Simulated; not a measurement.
# The perfect armchair BP nanoribbon (N = 3, H edges), part 2 of 3

What gap, if any, does the armchair BP nanoribbon (N = 3, H edges) have, and how does it change under strain?

DFT PBE, plane waves, PAW; relaxation of a wire's period (the session's first sound run).

So far, band gap (eV): step 3 (the perfect wire) 1.46.

## Step 4: Strain along the wire, period over the relaxed period 0.96, k-mesh 1×1×12

This step: DFT PBE, plane waves, PAW; relaxation at a fixed period.

The period is set to 0.96 times the relaxed one and the atoms relax within it: strain changes bond lengths and angles, which shifts the bands against each other. Against the first PBE run of this kind, the mesh along the wire has 12 points against 15.

The cell differs from the one that the last finished run ended in (c 5.629 → 5.403 Å).

Contents of input.yaml:

```yaml
crystal:
  lattice:
    - [12.612, 0.0, 0.0]
    - [0.0, 7.0, 0.0]
    - [0.0, 0.0, 5.4033814223]
  atoms:
    - { symbol: B, position: [0.372911681, 0.5, 0.002079164] }
    - { symbol: B, position: [0.627088319, 0.5, 0.002079164] }
    - { symbol: P, position: [0.378175616, 0.5, 0.32557481] }
    - { symbol: P, position: [0.621824384, 0.5, 0.32557481] }
    - { symbol: H, position: [0.281455133, 0.5, 0.451218403] }
    - { symbol: H, position: [0.718544867, 0.5, 0.451218403] }
    - { symbol: B, position: [0.5, 0.5, 0.505647872] }
    - { symbol: P, position: [0.5, 0.5, 0.839457499] }
    - { symbol: H, position: [0.289161723, 0.5, 0.902517589] }
    - { symbol: H, position: [0.710838277, 0.5, 0.902517589] }
kpoints:
  mp_grid: { grid: [1, 1, 12] }
  band_path: { path: ["Γ", Z], npoints: 90 }
scf:
  occupations: { method: fermi_dirac, width: 0.05 }
hamiltonian:
  xc: pbe
relax:
  max_steps: 40
  f_tol: 0.02
output:
  stress: true
```

Launch:

```bash
$ dft run input.yaml --threads 4 --pin off --max-ram 16384MiB --backend cpu --events-out ev --progress --plain --runs-dir out
```

Numbers of over 12 decimals in the logs are rounded to 6 here.

What it wrote:

```text
Warning: output.stress: scf.convergence.dr2_threshold = 1e-7 eV (the SCF's general default) is looser than the 1e-9 eV advised for a printed stress (1e-10 eV for each atom of the cell: 10). What an SCF threshold leaves in a stress goes as its square root, and in the free energy as the threshold itself, and one threshold admits the most on a small cell: [figures from the program's tests cut] Every solve of this run an [...]
[...]
Crystal: 10 atoms, lattice volume = 477.032 Å³
Basis set: ecut = 420 eV, 9303 PW (Γ), exchange–correlation on 180×96×80 points (8 copies of the dense FFT grid, shifted against one another)
Bands: 24, of which v1, the nominal top of the filled ones, is band 14 counted from 1 (13 counted from 0)
Symmetry: 4 space group operations
[...]
k-points: 7 of 12 (time reversal used)
[...]
SCF iter   1: F=—  HF=-2797.500623 eV  |F-HF|=—  |Δ(HF+E_count)|=         —  Δρ=1.48e-3  dr2=2.47e-2  ethr=1.77e-3  ⟨swp⟩=10.1  Hψ=1292  notcnv=0  defer=8
[...]
SCF iter   6: F=-2797.513509 eV  HF=-2797.513508 eV  |F-HF|=1.59e-6  |Δ(HF+E_count)|=   4.36e-6  Δρ=9.22e-6  dr2=4.02e-7  ethr=2.81e-8  ⟨swp⟩=3.1  Hψ=611  notcnv=0
SCF 1 converged in 6 iterations: F = -2797.513509 eV  dr2 = 4.02e-7
[...]
relax step   1: F+E_penalty+E_count = -2797.51350919 eV  Δ(F+E_penalty+E_count) = +0.000e0 eV  max|allowed force component| = 1.085e0 eV/Å  Δτ_max = 0.0000 Å  (6 SCF iters, dr2 threshold 1.00e-5 eV, accepted)
[...]
SCF iter   5: F=-2797.606160 eV  HF=-2797.606163 eV  |F-HF|=3.25e-6  |Δ(HF+E_count)|=   3.65e-6  Δρ=3.10e-5  dr2=7.31e-6  ethr=2.63e-7  ⟨swp⟩=5.0  Hψ=550  notcnv=0
SCF 2 converged in 5 iterations: F = -2797.606160 eV  dr2 = 7.31e-6
[...]
relax step   2: F+E_penalty+E_count = -2797.60615959 eV  Δ(F+E_penalty+E_count) = -9.265e-2 eV  max|allowed force component| = 5.481e-1 eV/Å  Δτ_max = 0.0520 Å  (5 SCF iters, dr2 threshold 7.35e-5 eV, accepted)
SCF iter   1: F=—  HF=-2797.649642 eV  |F-HF|=—  |Δ(HF+E_count)|=         —  Δρ=3.43e-3  dr2=4.46e-2  ethr=1.89e-3  ⟨swp⟩=5.3  Hψ=537  notcnv=0  defer=24
[...]
SCF iter   5: F=-2797.639064 eV  HF=-2797.639069 eV  |F-HF|=4.87e-6  |Δ(HF+E_count)|=   3.86e-6  Δρ=2.99e-5  dr2=8.41e-6  ethr=6.71e-8  ⟨swp⟩=6.0  Hψ=569  notcnv=0
SCF 3 converged in 5 iterations: F = -2797.639064 eV  dr2 = 8.41e-6
[...]
relax step   3: F+E_penalty+E_count = -2797.63906398 eV  Δ(F+E_penalty+E_count) = -3.290e-2 eV  max|allowed force component| = 5.821e-2 eV/Å  Δτ_max = 0.0536 Å  (5 SCF iters, dr2 threshold 1.88e-5 eV, accepted)
SCF iter   1: F=—  HF=-2797.639350 eV  |F-HF|=—  |Δ(HF+E_count)|=         —  Δρ=1.32e-4  dr2=5.48e-5  ethr=1.64e-6  ⟨swp⟩=2.3  Hψ=416  notcnv=0  defer=22
[...]
SCF iter   4: F=-2797.639289 eV  HF=-2797.639289 eV  |F-HF|=8.66e-9  |Δ(HF+E_count)|=   4.12e-7  Δρ=4.09e-6  dr2=6.58e-8  ethr=3.57e-10  ⟨swp⟩=4.9  Hψ=704  notcnv=0
SCF 4 converged in 4 iterations: F = -2797.639289 eV  dr2 = 6.58e-8
relax step   4: F+E_penalty+E_count = -2797.63928878 eV  Δ(F+E_penalty+E_count) = -2.248e-4 eV  max|allowed force component| = 1.000e-2 eV/Å  Δτ_max = 0.0020 Å  (4 SCF iters, accepted)
[...]
the band table was solved once a step of the walk had ended and its energy, with any forces and stress, was formed, with the checks that follow a solve (1356 applications of the Hamiltonian). They found nothing against the state; the energy, forces and stress were not computed again (output.eigenvalues in the input reference)
[...]
SCF converged after 4 iterations
Free energy (F): -2797.639289 eV
[...]
Internal energy: -2797.639288 eV  (E = F + TS)
E sigma→0 (E₀):  -2797.639289 eV
Entropy (-TS):   -0.000000 eV (-0.000 meV/atom)
Fermi energy:    -2.008342 eV
[...]
--- Forces (eV/Å), atoms counted from 1 ---
  atom   1  B     -0.01000382     0.00000000    -0.00058158
  atom   2  B      0.01000382     0.00000000    -0.00058158
  atom   3  P     -0.00642432     0.00000000     0.00044904
  atom   4  P      0.00642432     0.00000000     0.00044904
  atom   5  H      0.00452975     0.00000000    -0.00356623
  atom   6  H     -0.00452975     0.00000000    -0.00356623
  atom   7  B      0.00000000     0.00000000    -0.00450893
  atom   8  P      0.00000000     0.00000000     0.00682018
  atom   9  H      0.00753494     0.00000000     0.00261246
  atom  10  H     -0.00753494     0.00000000     0.00261246
  max |Σ_I F_I| component: 1.39e-4 eV/Å
--- Stress (GPa, compression-positive) ---
       -0.002196       0.000000       0.000000
        0.000000       0.221143       0.000000
        0.000000       0.000000       1.912738
  P = ⅓ Tr σ = 0.7106 GPa (7.106 kbar)
--- Band table (eV; the first three rows and the last of 7) ---
  k-point 0: bands = [... 10 lower, -5.3336, -5.2327, -3.9493, -2.6853, -1.3316, 0.1855, 0.6673, 1.1591, ... 6 higher]
  k-point 1: bands = [... 10 lower, -5.3784, -5.2215, -3.9371, -2.8772, -1.1334, 0.1200, 0.6786, 1.1836, ... 6 higher]
  k-point 2: bands = [... 10 lower, -5.5011, -5.2267, -3.9028, -3.2760, -0.7159, -0.0493, 0.7001, 1.2561, ... 6 higher]
  k-point 6: bands = [... 10 lower, -5.8322, -5.0746, -4.7679, -3.7445, -0.6547, 0.8157, 0.9142, 1.3307, ... 6 higher]
--- Relaxed structure (4 steps of the walk, 4 accepted, 0 SCFs on fresh bases) ---
  F+E_penalty+E_count = -2797.63928878 eV   max|allowed force component| = 1.000e-2 eV/Å
  atoms:
    - { symbol: B, position: [0.369978, 0.5, -0.00328451] }
    - { symbol: B, position: [0.630022, 0.5, -0.00328451] }
    - { symbol: P, position: [0.375298, 0.5, 0.329879] }
    - { symbol: P, position: [0.624702, 0.5, 0.329879] }
    - { symbol: H, position: [0.281244, 0.5, 0.470495] }
    - { symbol: H, position: [0.718756, 0.5, 0.470495] }
    - { symbol: B, position: [0.5, 0.5, 0.502004] }
    - { symbol: P, position: [0.5, 0.5, 0.843011] }
    - { symbol: H, position: [0.288470, 0.5, 0.884346] }
    - { symbol: H, position: [0.711530, 0.5, 0.884346] }
```

Elapsed: 20 s, on 4 threads of Arm Neoverse V1, shared host; peak memory 0.97 GiB.

Relaxation path:

```
step  energy less that of the first step (eV)  largest force component (eV/Å)
   1                                   0.0000                          1.0847
   2                                  -0.0927                          0.5481
   3                                  -0.1256                          0.0582
   4                                  -0.1258                          0.0100
```

The run keeps the 4 symmetry operations that it works with, so distortions that break them were not tested.

The atoms that moved most (Å):

```
atom      dx     dy      dz  length
  H6   0.003  0.000   0.104   0.104
  H5  -0.003  0.000   0.104   0.104
  H9  -0.009  0.000  -0.098   0.099
 H10   0.009  0.000  -0.098   0.099
  B2   0.037  0.000  -0.029   0.047
  B1  -0.037  0.000  -0.029   0.047
  P3  -0.036  0.000   0.023   0.043
  P4   0.036  0.000   0.023   0.043
```

Final coordinates:

```xyz
10
Lattice="12.6120 0.0000 0.0000 0.0000 7.0000 0.0000 0.0000 0.0000 5.4034" Properties=species:S:1:pos:R:3
B     4.6662    3.5000   -0.0177
B     7.9458    3.5000   -0.0177
P     4.7333    3.5000    1.7825
P     7.8787    3.5000    1.7825
H     3.5471    3.5000    2.5423
H     9.0649    3.5000    2.5423
B     6.3060    3.5000    2.7125
P     6.3060    3.5000    4.5551
H     3.6382    3.5000    4.7785
H     8.9738    3.5000    4.7785
```

This step gave:

```
band gap : 1.354 eV
```

The electronic bands at the labelled points (eV, zero at the Fermi level):

```
  point  band 11  band 12  band 13  band 14  band 15  band 16  band 17  band 18
      Γ    -3.33    -3.22    -1.94    -0.68     0.68     2.19     2.68     3.17
halfway    -3.66    -3.32    -1.85    -1.71     1.74     1.76     2.72     3.39
      Z    -3.82    -3.07    -2.76    -1.74     1.35     2.82     2.92     3.34
```

The gap is 1.35 eV, against 1.46 eV under PBE at the relaxed period.

## Step 5: At a strained period, period over the relaxed period 0.98, k-mesh 1×1×11

The period is set to 0.98 times the relaxed one and the atoms relax within it: strain changes bond lengths and angles, which shifts the bands against each other. Against the first PBE run of this kind, the mesh along the wire has 11 points against 15.

The cell differs from the one that the last finished run ended in (c 5.403 → 5.516 Å).

Changes to input.yaml since step 4:

```diff
@@ -4,3 +4,3 @@
     - [0.0, 7.0, 0.0]
-    - [0.0, 0.0, 5.4033814223]
+    - [0.0, 0.0, 5.5159518686]
   atoms:
@@ -17,3 +17,3 @@
 kpoints:
-  mp_grid: { grid: [1, 1, 12] }
+  mp_grid: { grid: [1, 1, 11] }
   band_path: { path: ["Γ", Z], npoints: 90 }
```

What it wrote:

```text
[...]
Crystal: 10 atoms, lattice volume = 486.970 Å³
Basis set: ecut = 420 eV, 9479 PW (Γ), exchange–correlation on 180×96×80 points (8 copies of the dense FFT grid, shifted against one another)
Bands: 24, of which v1, the nominal top of the filled ones, is band 14 counted from 1 (13 counted from 0)
Symmetry: 4 space group operations
[...]
- { symbol: B, position: [0.628548, 0.5, -0.000579778] }
    - { symbol: P, position: [0.376748, 0.5, 0.327622] }
    - { symbol: P, position: [0.623252, 0.5, 0.327622] }
    - { symbol: H, position: [0.281355, 0.5, 0.460870] }
    - { symbol: H, position: [0.718645, 0.5, 0.460870] }
    - { symbol: B, position: [0.500000, 0.5, 0.503916] }
    - { symbol: P, position: [0.500000, 0.5, 0.841077] }
    - { symbol: H, position: [0.288748, 0.5, 0.893534] }
    - { symbol: H, position: [0.711252, 0.5, 0.893534] }
[key lines of the parts left out:]
SCF converged after 3 iterations
Free energy (F): -2797.726264 eV
Fermi energy:    -2.123123 eV
P = ⅓ Tr σ = 0.3752 GPa (3.752 kbar)
```

Wall time 20 s (4 threads); peak memory 0.98 GiB.

Step by step:

```
step  energy less that of the first step (eV)  largest force component (eV/Å)
   1                                   0.0000                          0.4813
   2                                  -0.0220                          0.2455
   3                                  -0.0294                          0.0163
   4                                  -0.0294                          0.0167
```

Forces are held to the 4 operations that the run works with; a distortion that breaks them can't arise in this run.

The atoms that moved most (Å):

```
atom      dx     dy      dz  length
  H5  -0.001  0.000   0.053   0.053
  H6   0.001  0.000   0.053   0.053
 H10   0.005  0.000  -0.050   0.050
  H9  -0.005  0.000  -0.050   0.050
  B2   0.018  0.000  -0.015   0.024
  B1  -0.018  0.000  -0.015   0.024
  P3  -0.018  0.000   0.011   0.021
  P4   0.018  0.000   0.011   0.021
```

Final coordinates:

```xyz
10
Lattice="12.6120 0.0000 0.0000 0.0000 7.0000 0.0000 0.0000 0.0000 5.5160" Properties=species:S:1:pos:R:3
B     4.6848    3.5000   -0.0032
B     7.9272    3.5000   -0.0032
P     4.7515    3.5000    1.8071
P     7.8605    3.5000    1.8071
H     3.5485    3.5000    2.5421
H     9.0635    3.5000    2.5421
B     6.3060    3.5000    2.7796
P     6.3060    3.5000    4.6393
H     3.6417    3.5000    4.9287
H     8.9703    3.5000    4.9287
```

The gap is 1.41 eV, against 1.46 eV under PBE at the relaxed period.

## Step 6: At a strained period, period over the relaxed period 1.02, k-mesh 1×1×11

The period is set to 1.02 times the relaxed one and the atoms relax within it: strain changes bond lengths and angles, which shifts the bands against each other. Against the first PBE run of this kind, the mesh along the wire has 11 points against 15.

The cell differs from the one that the last finished run ended in (c 5.516 → 5.741 Å).

Changes to input.yaml since step 5:

```diff
@@ -4,3 +4,3 @@
     - [0.0, 7.0, 0.0]
-    - [0.0, 0.0, 5.5159518686]
+    - [0.0, 0.0, 5.7410927612]
   atoms:
```

What it wrote:

```text
[...]
Crystal: 10 atoms, lattice volume = 506.847 Å³
Basis set: ecut = 420 eV, 9871 PW (Γ), exchange–correlation on 180×96×80 points (8 copies of the dense FFT grid, shifted against one another)
Bands: 24, of which v1, the nominal top of the filled ones, is band 14 counted from 1 (13 counted from 0)
Symmetry: 4 space group operations
[...]
- { symbol: P, position: [0.379605, 0.500000, 0.323504] }
    - { symbol: P, position: [0.620395, 0.500000, 0.323504] }
    - { symbol: H, position: [0.281552, 0.500000, 0.441552] }
    - { symbol: H, position: [0.718448, 0.500000, 0.441552] }
    - { symbol: B, position: [0.5, 0.500000, 0.507010] }
    - { symbol: P, position: [0.5, 0.500000, 0.837912] }
    - { symbol: H, position: [0.289473, 0.500000, 0.911883] }
    - { symbol: H, position: [0.710527, 0.500000, 0.911883] }
[key lines of the parts left out:]
SCF converged after 3 iterations
Free energy (F): -2797.729524 eV
Fermi energy:    -2.333657 eV
P = ⅓ Tr σ = -0.1996 GPa (-1.996 kbar)
```

It took 21 s on 4 threads; peak memory 1 GiB.

The steps of the relaxation:

```
step  energy less that of the first step (eV)  largest force component (eV/Å)
   1                                   0.0000                          0.3433
   2                                  -0.0204                          0.1764
   3                                  -0.0263                          0.0069
   4                                  -0.0263                          0.0069
```

Forces are held to the 4 operations that the run works with; a distortion that breaks them can't arise in this run.

The atoms that moved most (Å):

```
atom      dx     dy      dz  length
  H6  -0.001  0.000  -0.055   0.056
  H5   0.001  0.000  -0.055   0.056
  H9   0.004  0.000   0.054   0.054
 H10  -0.004  0.000   0.054   0.054
  B1   0.019  0.000   0.014   0.024
  B2  -0.019  0.000   0.014   0.024
  P4  -0.018  0.000  -0.012   0.022
  P3   0.018  0.000  -0.012   0.022
```

Final coordinates:

```xyz
10
Lattice="12.6120 0.0000 0.0000 0.0000 7.0000 0.0000 0.0000 0.0000 5.7411" Properties=species:S:1:pos:R:3
B     4.7222    3.5000    0.0261
B     7.8898    3.5000    0.0261
P     4.7876    3.5000    1.8573
P     7.8244    3.5000    1.8573
H     3.5509    3.5000    2.5350
H     9.0611    3.5000    2.5350
B     6.3060    3.5000    2.9108
P     6.3060    3.5000    4.8105
H     3.6508    3.5000    5.2352
H     8.9612    3.5000    5.2352
```

Electronic bands along the path, in eV, zero at the Fermi level:

```
  point  band 11  band 12  band 13  band 14  band 15  band 16  band 17  band 18
      Γ    -3.15    -3.10    -1.61    -0.75     0.75     2.26     3.00     3.40
halfway    -3.41    -3.33    -1.64    -1.54     1.80     1.95     2.82     3.59
      Z    -3.76    -2.89    -2.53    -1.48     1.68     2.82     3.00     3.11
```

The gap is 1.50 eV, against 1.46 eV under PBE at the relaxed period.

(Continued in part 3 of 3.)

[Logs are printed without paths, hosts, clocks, repeated set-up lines and the standing remarks that a program may print on its own settings, such as how far it seeks lower states.]

[Hosts, paths, dates, database ids (printed as entryN), source tags and the programs' standing remarks are cut or masked in the printed files.]
